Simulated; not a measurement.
# Band gap of InSe/InSe (GaSe type multilayer) from density functionals to GW

Aim: the gap of InSe/InSe (GaSe type multilayer) at several levels of theory on one structure, with the time that each takes.

Program: an electronic-structure code. Level of theory: density functionals, hybrids and G0W0, plane waves, PAW. Results are calculated unless marked as measured.

Report form: the programs' logs are mostly left out.

## (1) The starting structure

The cell holds 8 atoms: 4 In and 4 Se. Its edges and angles: a = 3.954 Å, b = 3.954 Å, c = 50.300 Å, α = 90.0°, β = 90.0°, γ = 120.0°. Regions: layer 1 (InSe), 4 atoms (2 In and 2 Se); layer 2 (InSe), 4 atoms (2 In and 2 Se). Vacuum lies along c.

The structure was relaxed with PBEsol-D3(BJ). At the settings of the band run the largest force is still 0.06 eV/Å. The runs that relaxed it are not among those shown. The default PAW set here is soft_2. Its files were made with PBE. The Coulomb interaction is cut off across the vacuum.

## (2) PBEsol on the 6×6×1 mesh

Levels along a band path and on the mesh show where this functional puts the band edges.

This step: DFT, PBEsol, plane waves, PAW.

The input, input.yaml:

```yaml
crystal:
  lattice:
    - [3.9535541565, 0.0, 0.0]
    - [-1.9767770782, 3.4238783348, 0.0]
    - [0.0, 0.0, 50.3]
  atoms:
    - { symbol: In, position: [0.3333333333, 0.6666666667, 0.4460873894] }
    - { symbol: In, position: [0.3333333333, 0.6666666667, 0.3913623869] }
    - { symbol: Se, position: [0.6666666667, 0.3333333333, 0.4718284051] }
    - { symbol: Se, position: [0.6666666667, 0.3333333333, 0.3655531428] }
    - { symbol: In, position: [0.6666666667, 0.3333333333, 0.6086376131] }
    - { symbol: In, position: [0.6666666667, 0.3333333333, 0.5539126106] }
    - { symbol: Se, position: [0.3333333333, 0.6666666667, 0.6344468572] }
    - { symbol: Se, position: [0.3333333333, 0.6666666667, 0.5281715949] }
  periodic: [true, true, false]
kpoints:
  mp_grid: { grid: [6, 6, 1] }
  band_path:
    path:
      - [0, 0, 0]
      - [0.5, 0, 0]
      - [0.3333333333333, 0.3333333333333, 0]
      - [0, 0, 0]
    npoints: 10
hamiltonian:
  xc: pbesol
scf:
  occupations: { method: fermi_dirac, width: 0.02 }
  n_extra_bands: 6
output:
  eigenvalues: true
  forces: true
  stress: true
  write_density: true
  write_potential: true
  elf: true
  volumetric_format: npy
```

On the command line:

```console
$ dft run input.yaml --threads 3 --pin off --max-ram 92160MiB --backend cuda --events-out ev --progress --plain --runs-dir out --devices 1 --max-vram 13GiB
```

Wall time 9.1 s (1 × NVIDIA H100 80GB HBM3 (shared by 6 runs) with 3 threads of AMD EPYC 7R13 (Zen 3), shared host); peak memory 1.3 GiB.

Numbers from this step:

```
filled bands                    : 58
gap                             : 1.181 eV
valence top at                  : k = (0.067, 0.067, 0.000)
conduction bottom at            : Γ
least direct gap                : 1.281 eV
cell height                     : 50.3 Å
thickness between outer atoms   : 13.53 Å
ionisation potential (top face) : 5.636 eV
electron affinity (top face)    : 4.454 eV
```

Over mesh and path the gap is 1.181 eV, from k = (0.067, 0.067, 0.000) to k = Γ. The least direct gap found is 1.281 eV, at k = Γ. On the 6×6×1 mesh alone the same run gives 1.227 eV, so that mesh misses an edge of PBEsol: 1.227 − 1.181 = +0.046 eV. The program's warnings for this run: xc potential rough in thin density.

## (3) PBEsol+SOC on the 6×6×1 mesh

This run has two-component orbitals with spin-orbit coupling.

This step: DFT, PBEsol with spin-orbit coupling, plane waves, PAW.

input.yaml, the sections that differ from step 2:

```yaml
kpoints:
  mp_grid: { grid: [6, 6, 1] }
  band_path:
    path:
      - [0.0, 0.0, 0.0]
      - [0.5, 0.0, 0.0]
      - [0.3333333333, 0.3333333333, 0.0]
      - [0.0666666667, 0.0666666667, 0.0]
    npoints: 1
scf:
  occupations: { method: fermi_dirac, width: 0.02 }
  n_extra_bands: 12
magnetization:
  noncollinear: true
  spin_orbit: true
output:
  eigenvalues: true
  forces: true
  stress: true
# crystal, hamiltonian: as in step 2
```

Run time: 15 s. Hardware: 1 × NVIDIA H100 80GB HBM3 (shared by 6 runs) with 3 threads; peak memory 1.4 GiB.

Numbers from this step:

* gap: 1.164 eV
* valence top at: k = (0.067, 0.067, 0.000)
* conduction bottom at: Γ
* least direct gap: 1.239 eV
* cell height: 50.3 Å
* thickness between outer atoms: 13.53 Å
* ionisation potential (top face): 5.608 eV
* electron affinity (top face): 4.444 eV

Over mesh and listed points the gap is 1.164 eV, from k = (0.067, 0.067, 0.000) to k = Γ. The least direct gap found is 1.239 eV, at k = Γ. On the 6×6×1 mesh alone the same run gives 1.215 eV, so that mesh misses an edge of PBEsol+SOC: 1.215 − 1.164 = +0.051 eV. PBEsol+SOC against PBEsol: 1.164 − 1.181 = −0.017 eV, with the same mesh, set of files (read in its fully relativistic form for the spin-orbit run) and cutoff, and both edges at the same k points. The spin-orbit run sees mesh and listed points alone, so its gap is an upper bound: the coupling can move an edge off these points, and the change over the zone, its sign included where it is small, is not known.

## (4) HSE06 on the 6×6×1 mesh

HSE06 mixes in a quarter of exact exchange at short range.

This step: DFT, HSE06, plane waves, PAW.

input.yaml, as its differences from that of step 3:

```diff
@@ -25,12 +25,7 @@
 hamiltonian:
-  xc: pbesol
+  xc: hse06
 scf:
-  occupations: { method: fermi_dirac, width: 0.02 }
-  n_extra_bands: 12
-magnetization:
-  noncollinear: true
-  spin_orbit: true
+  occupations: { method: fixed }
+  n_extra_bands: 6
 output:
   eigenvalues: true
-  forces: true
-  stress: true
```

Elapsed: 1.9 min, on 1 × NVIDIA H100 80GB HBM3 (shared by 6 runs) with 3 threads; peak memory 2.5 GiB; 2.6 min of CPU time.

This step gave:

- gap: 2.025 eV
- valence top at: k = (0.067, 0.067, 0.000)
- conduction bottom at: Γ
- least direct gap: 2.089 eV
- ionisation potential (top face): 6.120 eV
- electron affinity (top face): 4.096 eV
- exact-exchange fraction: 0.25

Over mesh and listed points the gap is 2.025 eV, from k = (0.067, 0.067, 0.000) to k = Γ. The least direct gap found is 2.089 eV, at k = Γ. On the 6×6×1 mesh alone the same run gives 2.082 eV, so that mesh misses an edge of HSE06: 2.082 − 2.025 = +0.057 eV. HSE06 against PBEsol: 2.025 − 1.181 = +0.844 eV, with the same mesh, files and cutoff, and both edges at the same k points.

## (5) G0W0@PBEsol, 6×6×1 mesh, 905 empty bands, screening to 70 eV

G0W0 replaces the xc potential by a self-energy built once from the orbitals of the start. Levels are corrected in the window of bands that the input names, at points of the mesh.

This step: G0W0 on PBEsol, plane waves, PAW.

input.yaml, as its differences from that of step 4:

```diff
@@ -17,15 +17,12 @@
   mp_grid: { grid: [6, 6, 1] }
-  band_path:
-    path:
-      - [0.0, 0.0, 0.0]
-      - [0.5, 0.0, 0.0]
-      - [0.3333333333, 0.3333333333, 0.0]
-      - [0.0666666667, 0.0666666667, 0.0]
-    npoints: 1
 hamiltonian:
-  xc: hse06
+  xc: pbesol
 scf:
   occupations: { method: fixed }
-  n_extra_bands: 6
-output:
-  eigenvalues: true
+  convergence: { dr2_threshold: 1.0e-10 }
+gw:
+  n_empty_bands: 905
+  ecut_chi: 70.0
+  qp_bands: [v2, c2]
+  qp_kpoints: band_edges
+  screening: { model: contour_deformation }
```

Wall time 1.7 min (1 × NVIDIA H100 80GB HBM3 (shared by 6 runs) with 3 threads); peak memory 4 GiB.

This step gave:

| Quantity | Value |
| --- | --- |
| bands summed | 963 |
| plane waves in the screening matrix | 939 |
| G0W0 gap over the corrected points | 2.151 eV |
| k of the valence top | 0, 0.1667, 0 |
| k of the conduction bottom | 0, 0, 0 |
| starting gap on the mesh | 1.227 eV |
| Z at the valence top | 0.7538 |
| Z at the conduction bottom | 0.7783 |
| least direct G0W0 gap over the corrected points | 2.152 eV |

Over 6 of 7 irreducible mesh points the G0W0 gap is 2.151 eV, from k = (0.000, 0.167, 0.000) to k = Γ. The PBEsol gap of this run on the mesh is 1.227 eV. The two states that bound the G0W0 gap lie that far apart at the start, so the correction of the gap is 2.151 − 1.227 = +0.924 eV.

## (6) The ladder

Each gap is the least one over the points named; times are wall times on shared hosts, not benchmarks. A G0W0 time includes the run's own self-consistent start. Runs with listed points see these and the mesh alone, so an edge that moves elsewhere is missed. Rows marked * are further runs, not shown as steps, whose inputs differ from the G0W0 step on the same start in the columns given; solver thresholds can differ too.

```csv
level,mesh,"files, cutoff","bands summed, screening",points,gap (eV),valence top,conduction bottom,least direct gap (eV),time
PBEsol,6×6×1,"soft_2 PAW, 420 eV",-,mesh and path,1.181,"(0.067, 0.067, 0.000)",Γ,1.281,9.1 s
PBEsol+SOC,6×6×1,"soft_2 PAW, 420 eV",-,mesh and listed points,1.164,"(0.067, 0.067, 0.000)",Γ,1.239,15 s
HSE06,6×6×1,"soft_2 PAW, 420 eV",-,mesh and listed points,2.025,"(0.067, 0.067, 0.000)",Γ,2.089,1.9 min
G0W0@PBEsol*,6×6×1,"soft_2 PAW, 420 eV","420, 38 eV",6 of 7 irreducible mesh points,2.114,"(0.000, 0.167, 0.000)",Γ,2.137,74 s
G0W0@PBEsol,6×6×1,"soft_2 PAW, 420 eV","963, 70 eV",6 of 7 irreducible mesh points,2.151,"(0.000, 0.167, 0.000)",Γ,2.152,1.7 min
```

## (7) Summary of results

| Property | Result |
| --- | --- |
| PBEsol, over mesh and path | 1.181 eV |
| PBEsol+SOC, over mesh and listed points | 1.164 eV |
| HSE06, over mesh and listed points | 2.025 eV |
| G0W0@PBEsol (963 bands, 6×6×1), over 6 of 7 irreducible mesh points | 2.151 eV |
| known limits | finite bands, screening cutoff and k mesh; no spin-orbit coupling in G0W0; d shells not analysed; screening cutoff under 40 eV in some runs |

The rows run from 1.164 eV (PBEsol+SOC) to 2.151 eV (G0W0@PBEsol (963 bands, 6×6×1)). They differ in bands and screening cutoff of G0W0 and the points over which the gap was sought as well as in level, so only pairs that share these are like for like. PBEsol+SOC against PBEsol: 1.164 − 1.181 = −0.017 eV, with the same mesh, set of files (read in its fully relativistic form for the spin-orbit run) and cutoff, and both edges at the same k points. The spin-orbit run sees mesh and listed points alone, so its gap is an upper bound: the coupling can move an edge off these points, and the change over the zone, its sign included where it is small, is not known. HSE06 against PBEsol: 2.025 − 1.181 = +0.844 eV, with the same mesh, files and cutoff, and both edges at the same k points. G0W0@PBEsol (963 bands, 6×6×1) moves the gap of its own start on the mesh by 2.151 − 1.227 = +0.924 eV, between the same two levels. Over mesh and path, PBEsol puts the valence top at k = (0.067, 0.067, 0.000), where no G0W0 correction was computed. The G0W0 gap over the whole zone is therefore not known from this run; at its settings it can only be equal to or under the 2.151 eV found, and no correction is carried over from another point. For the start itself the gap is 1.181 eV over mesh and path and 1.227 eV on the mesh of the G0W0 run. What spin-orbit coupling does to the G0W0 levels was not computed, so no sum with the G0W0 gap is formed. For G0W0@PBEsol: from 420 bands and 38 eV to 963 bands and 70 eV the gap moves by 2.151 − 2.114 = +0.037 eV; bands and screening cutoff rise together, so their parts are not told apart. Two runs can't test a law of convergence, so the limit is not known. The G0W0 runs are scalar-relativistic. One-shot GW is known to converge slowly in bands for compounds with shallow d shells. The cell holds In; the filling of the d shell and its place against the gap were not analysed here. No pair of G0W0 runs that differ in the mesh alone is shown (6×6×1 is a supercell whose nearest images lie 24 Å apart), so the error from the mesh is not known here. G0W0 is shown with one set of atomic data (soft_2 PAW), so the error from the files is not known here. A screening cutoff under 40 eV is crude: G0W0@PBEsol with 420 bands at 38 eV.

[Paths, hosts, dates, memory and timing lines, banners, echoed tables and standing remarks are left out of the program output.]

[Logs are printed without paths, hosts, clocks, repeated set-up lines and the standing remarks that a program may print on its own settings, such as how far it seeks lower states.]

[Runs of the session that timed out or met a known fault of the program may be left out.]

[Cells called generated may have been cut or substituted from an entry of the Crystallography Open Database or the Materials Project.]

[Hosts, paths, dates, database ids (printed as entryN), source tags and the programs' standing remarks are cut or masked in the printed files.]
